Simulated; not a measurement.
# Rb on Nb(110): change of the work function, part 3 of 4

How does one ordered layer of Rb (hollow site) change the work function of Nb(110), and what dipole does each adsorbate carry?

Plane-wave DFT, PBE-D3(BJ), built-in PAW (the session's first sound run).

So far, work function, upper face (eV): step 2 (the clean slab) 4.47; step 3 (17 atoms, coverage 0.25 ML, cell 2x2) 1.56.

### Step 5. The 0.25 ML cell at another level of theory, cutoff 420 eV, functional revpbe

This step: plane-wave DFT, revPBE, built-in PAW.

The geometry is kept and the functional is revPBE; other changes against the main runs: no dispersion term, which doesn't act on the electrons.

File input.yaml:

```yaml
crystal:
  lattice:
    - [4.6669047558, -3.3, 0.0]
    - [4.6669047558, 3.3, 0.0]
    - [0.0, 0.0, 28.5572357425]
  atoms:
    - { symbol: Nb, position: [0.0, 0.0, 0.3151565537] }
    - { symbol: Nb, position: [0.25, 0.25, 0.396867977] }
    - { symbol: Nb, position: [-0.0002277839, -0.0002277839, 0.4772185864] }
    - { symbol: Nb, position: [0.2489585526, 0.2489585526, 0.5549735706] }
    - { symbol: Nb, position: [0.0, 0.5, 0.3151565537] }
    - { symbol: Nb, position: [0.25, 0.75, 0.396867977] }
    - { symbol: Nb, position: [-0.0005724504, 0.5004027134, 0.4774188293] }
    - { symbol: Nb, position: [0.2501146221, 0.7508981296, 0.5556320068] }
    - { symbol: Nb, position: [0.5, 0.0, 0.3151565537] }
    - { symbol: Nb, position: [0.75, 0.25, 0.396867977] }
    - { symbol: Nb, position: [0.5004027134, -0.0005724504, 0.4774188293] }
    - { symbol: Nb, position: [0.7508981296, 0.2501146221, 0.5556320068] }
    - { symbol: Nb, position: [0.5, 0.5, 0.3151565537] }
    - { symbol: Nb, position: [0.75, 0.75, 0.396867977] }
    - { symbol: Nb, position: [0.5003386356, 0.5003386356, 0.4774452064] }
    - { symbol: Nb, position: [0.7499908769, 0.7499908769, 0.5573237637] }
    - { symbol: Rb, position: [0.4139950363, 0.4139950363, 0.6700855163] }
kpoints:
  mp_grid: { grid: [6, 6, 1] }
hamiltonian:
  xc: revpbe
scf:
  occupations: { method: fermi_dirac, width: 0.1 }
  convergence: { dr2_threshold: 1.0e-08 }
efield:
  axis: 3
  dipole_correction: true
  ramp_position: 0.97
  ramp_width: 0.06
output:
  write_potential: true
  write_density: true
  volumetric_format: npy
```

Run with:

```sh
$ dft run input.yaml --threads 4 --pin off --max-ram 6144MiB --backend cpu --events-out ev --progress --plain --runs-dir out
```

Numbers of over 12 decimals in the logs are rounded to 6 here.

Log:

```text
[...]
Crystal: 17 atoms, lattice volume = 879.608 Å³
Basis set: ecut = 420 eV, 17211 PW (Γ)
Bands: 131, of which v1, the nominal top of the filled ones, is band 109 counted from 1 (108 counted from 0)
Symmetry: 2 space group operations
[...]
k-points: 13 of 36 (time reversal used)
[...]
SCF iter   1: F=—  HF=-76181.152601 eV  |F-HF|=—  |Δ(HF+E_count)|=         —  Δρ=8.34e-3  dr2=1.15e1  ethr=1.77e-3  p=0.601 e·Å  D=1.24e-1 V/Å  ΔV_dip=-3.53 eV  dr2_dipole=7.94e-1  V_vac-E_F(+/−)=1.33/4.86 eV  ⟨swp⟩=10.9  Hψ=8336  notcnv=0  defer=1
[...]
SCF iter  10: F=-76180.797962 eV  HF=-76180.797962 eV  |F-HF|=2.10e-9  |Δ(HF+E_count)|=   6.93e-9  Δρ=6.80e-7  dr2=9.72e-9  ethr=4.61e-12  p=0.503 e·Å  D=1.04e-1 V/Å  ΔV_dip=-2.96 eV  dr2_dipole=1.05e-10  V_vac-E_F(+/−)=1.46/4.42 eV  ⟨swp⟩=16.6  Hψ=7177  notcnv=0
SCF 1 converged in 10 iterations: F = -76180.797962 eV  dr2 = 9.72e-9
[...]
SCF converged after 10 iterations
Free energy (F): -76180.797962 eV
[...]
Internal energy: -76180.087807 eV  (E = F + TS)
E sigma→0 (E₀):  -76180.442885 eV
Entropy (-TS):   -0.710155 eV (-41.774 meV/atom)
Fermi energy:    4.473974 eV
Dipole field:    D = 0.103539 V/Å  (p = 0.503303 e·Å, saw-weighted, corrected)
Work function:   Φ+ = 1.4617 eV   Φ− = 4.4186 eV
[...]
--- Band table (eV; the first three rows and the last of 13) ---
  k-point 0: bands = [... 105 lower, 4.6023, 4.6053, 4.6273, 4.7486, 5.0003, 5.0801, 5.8135, 5.9590, ... 18 higher]
  k-point 1: bands = [... 105 lower, 4.4700, 4.5550, 4.5605, 4.8181, 4.9185, 5.1131, 5.3627, 5.5033, ... 18 higher]
  k-point 2: bands = [... 105 lower, 4.1451, 4.2331, 4.2854, 4.4148, 4.6698, 4.7720, 4.8031, 4.8060, ... 18 higher]
  k-point 12: bands = [... 105 lower, 4.4345, 4.4800, 4.4961, 4.5144, 4.5340, 4.6424, 4.6435, 4.6731, ... 18 higher]
```

It took 2.1 min on 4 threads of Arm Neoverse N1, shared host; peak memory 3.1 GiB.

Numbers from this step:

```
energy at zero smearing        : -76180.4429 eV
work function, upper face      : 1.462 eV
work function, lower face      : 4.419 eV
dipole along the normal        : 0.5033 e·Å
step between the vacuum levels : -2.957 eV
```

The work function comes to 1.46 eV, -0.10 eV from the first level.

### Step 6. The 0.25 ML cell at another level of theory, cutoff 1115.67 eV, functional PBE

This step: plane-wave DFT, PBE, norm-conserving.

The geometry is kept and the functional is PBE; other changes against the main runs: norm-conserving files, cutoff 420 → 1115.67 and no dispersion term, which doesn't act on the electrons.

input.yaml: that of step 5 with these lines changed.

```diff
@@ -26,3 +26,4 @@
 hamiltonian:
-  xc: revpbe
+  xc: pbe
+  pseudopotentials: { kind: nc }
 scf:
```

Log:

```text
[...]
Crystal: 17 atoms, lattice volume = 879.608 Å³
Basis set: ecut = 1115.666836 eV, 74407 PW (Γ)
Bands: 131, of which v1, the nominal top of the filled ones, is band 109 counted from 1 (108 counted from 0)
Symmetry: 2 space group operations
[...]
k-points: 13 of 36 (time reversal used)
[...]
SCF iter   1: F=—  HF=-29643.237819 eV  |F-HF|=—  |Δ(HF+E_count)|=         —  Δρ=5.18e-2  dr2=2.09e2  ethr=3.10e-3  p=-0.000 e·Å  D=-3.79e-11 V/Å  ΔV_dip=0.00 eV  dr2_dipole=6.43e-2  V_vac-E_F(+/−)=6.66/6.66 eV  ⟨swp⟩=11.7  Hψ=9416  notcnv=0
[...]
SCF iter  15: F=-29626.758895 eV  HF=-29626.758895 eV  |F-HF|=4.26e-10  |Δ(HF+E_count)|=  4.44e-10  Δρ=9.96e-8  dr2=2.73e-10  ethr=4.61e-12  p=0.505 e·Å  D=1.04e-1 V/Å  ΔV_dip=-2.97 eV  dr2_dipole=1.79e-11  V_vac-E_F(+/−)=1.56/4.53 eV  ⟨swp⟩=29.5  Hψ=11450  notcnv=0
SCF 1 converged in 15 iterations: F = -29626.758895 eV  dr2 = 2.73e-10
WARN: The input density's exchange-correlation potential varies sharply where the density is thin. Do not read a vacuum level from v_tot or v_xc, or from such a field of the output density. On a cell that repeats whose density bears no net charge and no dipole along the vacuum's axis use v_es (v_loc + v_h of the components); under efield.dipole_correction with no amplitude use v_es + v_field, which holds any external [...]
SCF converged after 15 iterations
the last check of whether an eigenvalue changes by more than its tolerance under the output density was not made (no_room)
Free energy (F): -29626.758895 eV
[...]
Internal energy: -29626.050314 eV  (E = F + TS)
E sigma→0 (E₀):  -29626.404605 eV
Entropy (-TS):   -0.708582 eV (-41.681 meV/atom)
Fermi energy:    4.454640 eV
Dipole field:    D = 0.103961 V/Å  (p = 0.505357 e·Å, saw-weighted, corrected)
Work function:   Φ+ = 1.5648 eV   Φ− = 4.5337 eV
[...]
--- Band table (eV; the first three rows and the last of 13) ---
  k-point 0: bands = [... 105 lower, 4.5844, 4.5864, 4.6140, 4.7324, 4.9799, 5.0772, 5.8418, 5.9518, ... 18 higher]
  k-point 1: bands = [... 105 lower, 4.4495, 4.5367, 4.5410, 4.7974, 4.9135, 5.0981, 5.3468, 5.4859, ... 18 higher]
  k-point 2: bands = [... 105 lower, 4.1247, 4.2142, 4.2645, 4.3972, 4.6510, 4.7523, 4.7872, 4.7901, ... 18 higher]
  k-point 12: bands = [... 105 lower, 4.4130, 4.4599, 4.4763, 4.4946, 4.5137, 4.6189, 4.6199, 4.6527, ... 18 higher]
```

Run time: 16 min. Hardware: 4 threads; peak memory 5.1 GiB.

Numbers from this step:

* energy at zero smearing: -29626.4046 eV
* work function, upper face: 1.565 eV
* work function, lower face: 4.534 eV
* dipole along the normal: 0.5054 e·Å
* step between the vacuum levels: -2.969 eV

The work function comes to 1.56 eV, +0.00 eV from the first level.

### Step 7. The 0.25 ML cell at another level of theory, cutoff 420 eV, functional PBEsol

This step: plane-wave DFT, PBEsol, built-in PAW.

The geometry is kept and the functional is PBEsol; other changes against the main runs: no dispersion term, which doesn't act on the electrons.

input.yaml: that of step 6 with these lines changed.

```diff
@@ -26,4 +26,3 @@
 hamiltonian:
-  xc: pbe
-  pseudopotentials: { kind: nc }
+  xc: pbesol
 scf:
```

Log:

```text
[...]
Crystal: 17 atoms, lattice volume = 879.608 Å³
Basis set: ecut = 420 eV, 17211 PW (Γ)
Bands: 131, of which v1, the nominal top of the filled ones, is band 109 counted from 1 (108 counted from 0)
Symmetry: 2 space group operations
[...]
k-points: 13 of 36 (time reversal used)
[...]
k-point 0: bands = [... 105 lower, 4.4396, 4.4412, 4.4743, 4.5907, 4.8379, 4.9326, 5.6962, 5.8035, ... 18 higher]
  k-point 1: bands = [... 105 lower, 4.3058, 4.3931, 4.3977, 4.6543, 4.7741, 4.9574, 5.2006, 5.3339, ... 18 higher]
  k-point 2: bands = [... 105 lower, 3.9785, 4.0702, 4.1188, 4.2492, 4.5006, 4.6113, 4.6383, 4.6412, ... 18 higher]
  k-point 12: bands = [... 105 lower, 4.2604, 4.3150, 4.3319, 4.3500, 4.3684, 4.4654, 4.4663, 4.5068, ... 18 higher]
[key lines of the parts left out:]
SCF converged after 10 iterations
Free energy (F): -75136.453175 eV
Fermi energy:    4.308812 eV
Dipole field:    D = 0.108611 V/Å  (p = 0.527961 e·Å, saw-weighted, corrected)
Work function:   Φ+ = 1.5298 eV   Φ− = 4.6315 eV
```

The job ended after 2.1 min (4 threads; peak memory 3.1 GiB; 7.9 min of CPU time).

The work function comes to 1.53 eV, -0.03 eV from the first level.

### Step 8. The 0.25 ML cell at another level of theory, cutoff 500 eV, functional r2SCAN

This step: plane-wave DFT, r2SCAN, built-in PAW.

The geometry is kept and the functional is r2SCAN; other changes against the main runs: cutoff 420 → 500 and no dispersion term, which doesn't act on the electrons.

input.yaml: that of step 7 with these lines changed.

```diff
@@ -26,3 +26,3 @@
 hamiltonian:
-  xc: pbesol
+  xc: r2scan
 scf:
```

Log:

```text
[...]
Crystal: 17 atoms, lattice volume = 879.608 Å³
Basis set: ecut = 500 eV, 22305 PW (Γ), exchange–correlation on 180×180×864 points (64 copies of the dense FFT grid, shifted against one another)
Bands: 131, of which v1, the nominal top of the filled ones, is band 109 counted from 1 (108 counted from 0)
Symmetry: 2 space group operations
[...]
k-point 0: bands = [... 105 lower, 4.4949, 4.5322, 4.5555, 4.7113, 4.9596, 4.9927, 5.7527, 5.9174, ... 18 higher]
  k-point 1: bands = [... 105 lower, 4.3960, 4.4409, 4.5165, 4.7880, 4.8021, 5.0927, 5.2842, 5.4127, ... 18 higher]
  k-point 2: bands = [... 105 lower, 4.0465, 4.1404, 4.2149, 4.3084, 4.5530, 4.6697, 4.6762, 4.6953, ... 18 higher]
  k-point 12: bands = [... 105 lower, 4.3667, 4.4070, 4.4235, 4.4414, 4.4684, 4.5987, 4.6010, 4.6311, ... 18 higher]
[key lines of the parts left out:]
SCF converged after 11 iterations
Free energy (F): -76288.838047 eV
Fermi energy:    4.387984 eV
Dipole field:    D = 0.110543 V/Å  (p = 0.537351 e·Å, saw-weighted, corrected)
Work function:   Φ+ = 1.4593 eV   Φ− = 4.6162 eV
```

Elapsed: 4 min, on 4 threads; peak memory 5.1 GiB; 15 min of CPU time.

The work function comes to 1.46 eV, -0.11 eV from the first level.

### Step 9. Side by side

Times are for 4 threads of Arm Neoverse N1, shared host. Results by setting:

```
no.  functional  work function, upper face (eV)  dipole along the normal (e·Å)     time  memory (GiB)
  1      revpbe                           1.462                         0.5033  2.1 min           3.1
  2         pbe                           1.565                         0.5054   16 min           5.1
  3      pbesol                           1.530                         0.5280  2.1 min           3.1
  4      r2scan                           1.459                         0.5374    4 min           5.1
```

(Continued in part 4 of 4.)

[Logs are printed without paths, hosts, clocks, repeated set-up lines and the standing remarks that a program may print on its own settings, such as how far it seeks lower states.]

[Hosts, paths, dates, database ids (printed as entryN), source tags and the programs' standing remarks are cut or masked in the printed files.]

[Maps of the electrostatic potential energy from the program leave out the sawtooth potential of an applied field or a dipole correction, so their vacuum need not be flat; planar profiles and work functions include it.]
